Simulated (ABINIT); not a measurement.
# BiN (Fm-3m): from the cell to the phonon bands, part 2 of 6

How does BiN (Fm-3m) vibrate, and is this structure a minimum?

ABINIT 10.8.3; DFT PBEsol, scalar-relativistic, plane waves, PseudoDojo stringent norm-conserving pseudopotentials.

So far. Step 4 (Relaxing the cell and atoms): The volume changes by +0.0 % in this run and stands +6.0 % from the first cell. The relaxed cell has a = 5.077 Å (conventional setting).

The structure was built from a prototype and need not be the compound's stable phase.

**7. Linear response at Γ**

The derivative of the wavefunctions by k comes first, since the response to a field is built on it; then the field and the displacements that symmetry doesn't supply are solved at q = 0.

The input, dfpt_gamma.abi:

```
ndtset 2

# common to the responses
getwfk_filepath "gso_WFK"
kptopt 2
nqpt 1
qpt 0.0 0.0 0.0
asr 0
chneut 0

# d/dk
rfelfd1 2
rfdir1 1 1 1
iscf1 -3
tolwfr1 1.0d-20

# displacements, field
rfphon2 1
rfatpol2 1 2
rfdir2 1 1 1
rfelfd2 3
getddk2 1
tolvrs2 1.0d-10
prtwf2 0

# basis, mesh and filling
ecut 38.0
ngkpt 8 8 8
nshiftk 1
shiftk 0.0 0.0 0.0
istwfk *1
occopt 1
nband 14
nstep 100
diemac 9.0
prtebands 0
prtgsr 0
useylm 1

# cell and atoms
acell 6.784430295 6.784430295 6.784430295
rprim 
    0.0 0.7071067812 0.7071067812
    0.7071067812 0.0 0.7071067812
    0.7071067812 0.7071067812 0.0
ntypat 2
znucl 83 7
natom 2
typat 1 2
xred 
    0.0 0.0 0.0
    0.5 0.5 0.5
pp_dirpath "./pseudo"
pseudos "Bi.upf, N.upf"
```

Run with:

```sh
> OMP_NUM_THREADS=1 mpirun -n 4 abinit dfpt_gamma.abi > dfpt_gamma.log
```

Numbers of over 12 decimals in the logs are rounded to 6 here.

dfpt_gamma.abo, the main output file:

```text
[banners, grids, parts of the stress and lines that vanish by symmetry left out]
- input  file    -> dfpt_gamma.abi
- output file    -> dfpt_gamma.abo
- root for input  files -> dfpt_gammai
[...]
DATASET    1 : space group Fm -3 m (#225); Bravais cF (face-center cubic)
[...]
nfft =       64000          nkpt =         260
[...]
DATASET    2 : space group Fm -3 m (#225); Bravais cF (face-center cubic)
[...]
nfft =       64000          nkpt =         260
[...]
== DATASET  1 ==================================================================
[...]
cutoff_energies: {ecut:  38.0, pawecutdg:  -1.0, }
[...]
-  7.00000   5.00000  180301                  znucl, zion, pspdat
[...]
Perturbation : derivative vs k along direction   1
[...]
-ETOT  1  -35.524419525006     -3.552E+01 1.724E+00 0.000E+00
 ETOT  2  -35.845987809703     -3.216E-01 2.079E-01 0.000E+00
 ETOT  3  -35.880046156626     -3.406E-02 2.813E-02 0.000E+00
 ETOT  4  -35.886887311184     -6.841E-03 1.969E-02 0.000E+00
 ETOT  5  -35.888941375537     -2.054E-03 3.155E-03 0.000E+00
[...]
At SCF step   63   max residual=  9.97E-21 < tolwfr=  1.00E-20 =>converged.
[...]
Perturbation : derivative vs k along direction   2
[...]
-ETOT  1  -35.524419955501     -3.552E+01 1.724E+00 0.000E+00
[...]
At SCF step   63   max residual=  9.97E-21 < tolwfr=  1.00E-20 =>converged.
[...]
Perturbation : derivative vs k along direction   3
[...]
-ETOT  1  -35.524419543257     -3.552E+01 1.724E+00 0.000E+00
[...]
At SCF step   63   max residual=  9.97E-21 < tolwfr=  1.00E-20 =>converged.
[...]
1        1       1.5232354567   -0.0000000000
     1        2       0.7616177283    0.0000000000
     1        3       0.7616177283   -0.0000000000
     2        1       0.7616177283    0.0000000000
     2        2       1.5232354567    0.0000000000
     2        3       0.7616177283    0.0000000000
     3        1       0.7616177283   -0.0000000000
     3        2       0.7616177283    0.0000000000
     3        3       1.5232354567    0.0000000000
[...]
== DATASET  2 ==================================================================
[...]
cutoff_energies: {ecut:  38.0, pawecutdg:  -1.0, }
[...]
Perturbation : displacement of atom   1   along direction   1
[...]
-ETOT  1   3.800064     -1.101E+04 5.484E+01 5.663E+02
[...]
At SCF step   34       vres2   =  4.87E-11 < tolvrs=  1.00E-10 =>converged.
[...]
Perturbation : displacement of atom   2   along direction   1
[...]
-ETOT  1   2.771770     -1.499E+03 1.958E+00 1.115E+03
[...]
At SCF step   42       vres2   =  5.59E-11 < tolvrs=  1.00E-10 =>converged.
[...]
Perturbation : homogeneous electric field along direction   1
[...]
-ETOT  1  -554.00008882754     -5.540E+02 4.081E+02 3.448E+04
[...]
ETOT 36  -621.54444581637     -9.314E-10 2.976E-09 2.064E-10
 ETOT 37  -621.54444581682     -4.419E-10 3.407E-09 1.020E-11
 At SCF step   37       vres2   =  1.02E-11 < tolvrs=  1.00E-10 =>converged.
[...]
Dielectric tensor, in cartesian coordinates,
[...]
1    4   1    4        28.4936597141        -0.0000000000
   1    4   2    4        -0.0000000000        -0.0000000000
   1    4   3    4        -0.0000000000        -0.0000000000
   2    4   1    4        -0.0000000000        -0.0000000000
   2    4   2    4        28.4936597141        -0.0000000000
   2    4   3    4        -0.0000000000        -0.0000000000
   3    4   1    4        -0.0000000000        -0.0000000000
   3    4   2    4        -0.0000000000        -0.0000000000
   3    4   3    4        28.4936597141        -0.0000000000
  Effective charges, in cartesian coordinates,
[...]
1    1   1    4         6.7922742297         0.0000000000
   2    1   1    4         0.0000000000         0.0000000000
   3    1   1    4        -0.0000000000         0.0000000000
   1    2   1    4        -5.9480788892         0.0000000000
   2    2   1    4        -0.0000000000         0.0000000000
[...]
Effective charges, in cartesian coordinates,
[...]
2    4   1    2        -0.0000000000         0.0000000000
   3    4   1    2        -0.0000000000         0.0000000000
   1    4   2    2        -0.0000000000         0.0000000000
   2    4   2    2        -5.9480799477         0.0000000000
   3    4   2    2         0.0000000000         0.0000000000
   1    4   3    2         0.0000000000         0.0000000000
   2    4   3    2         0.0000000000         0.0000000000
   3    4   3    2        -5.9480799477         0.0000000000
  Phonon wavevector (reduced coordinates) :  0.00000  0.00000  0.00000
 Phonon energies in Hartree :
[...]
Phonon frequencies in cm-1    :
- -1.868524E+02 -1.868524E+02 -1.868524E+02  1.053612E+00  1.053612E+00
-  1.053612E+00
  Phonon at Gamma, with non-analyticity in the
[...]
Phonon energies in Hartree :
[...]
Phonon frequencies in cm-1    :
- -1.868524E+02 -1.868524E+02 -7.232062E+00  1.053612E+00  1.053612E+00
-  3.318138E+02
  Phonon at Gamma, with non-analyticity in the
[...]
Phonon energies in Hartree :
[...]
Phonon frequencies in cm-1    :
- -1.868524E+02 -1.868524E+02 -7.232062E+00  1.053612E+00  1.053612E+00
-  3.318138E+02
  Phonon at Gamma, with non-analyticity in the
[...]
Phonon energies in Hartree :
[...]
Phonon frequencies in cm-1    :
- -1.868524E+02 -1.868524E+02 -7.232062E+00  1.053612E+00  1.053612E+00
-  3.318138E+02
[...]
fcart2     0.0000000000E+00  0.0000000000E+00  0.0000000000E+00
           strten2     0.0000000000E+00  0.0000000000E+00  0.0000000000E+00
================================================================================
```

The job ended after 23 min (4 MPI ranks of Arm Neoverse V1, shared host; 1.5 h of CPU time).

This step gave:

| Property | Result |
| --- | --- |
| miss of the charge sum rule | 0.8442 e |
| largest acoustic frequency at the zone centre before the sum rule | 1.05 cm⁻¹ |
| highest optical zone-centre mode (no LO-TO term) | -186.8 cm⁻¹ |
| lowest optical zone-centre mode | -186.8 cm⁻¹ |
| mean high-frequency dielectric constant | 28.49 |
| largest Born charge in size (third of the trace) | 6.792 e |

Born charge (rows field, columns displacement), before the sum rule (e), principal values of the symmetric part by kind of site:

| atom | atoms with these values | low | middle | high | mean |
| --- | --- | --- | --- | --- | --- |
| Bi1 | 1 | 6.79 | 6.79 | 6.79 | 6.79 |
| N2 | 1 | -5.95 | -5.95 | -5.95 | -5.95 |

In full for Bi1:

```
6.79 0.00 0.00
0.00 6.79 0.00
0.00 0.00 6.79
```

High-frequency dielectric tensor:

```
28.49  0.00  0.00
 0.00 28.49  0.00
 0.00  0.00 28.49
```

The acoustic modes at Γ come out as far as 1.1 cm⁻¹ from zero, where they should vanish, a small numerical error; the Born charges miss their sum rule by 0.84 e, too much: mesh or cutoff is short for the field response. The lowest optical mode is imaginary, 187i cm⁻¹, an instability at this level and on this k mesh.

(Continued in part 3 of 6.)

[Host names and launcher messages were left out of these logs when they were recorded.]

[Logs are printed without paths, hosts, clocks, repeated set-up lines and the standing remarks that a program may print on its own settings, such as how far it seeks lower states.]

[Hosts, paths, dates, database ids (printed as entryN), source tags and the programs' standing remarks are cut or masked in the printed files.]
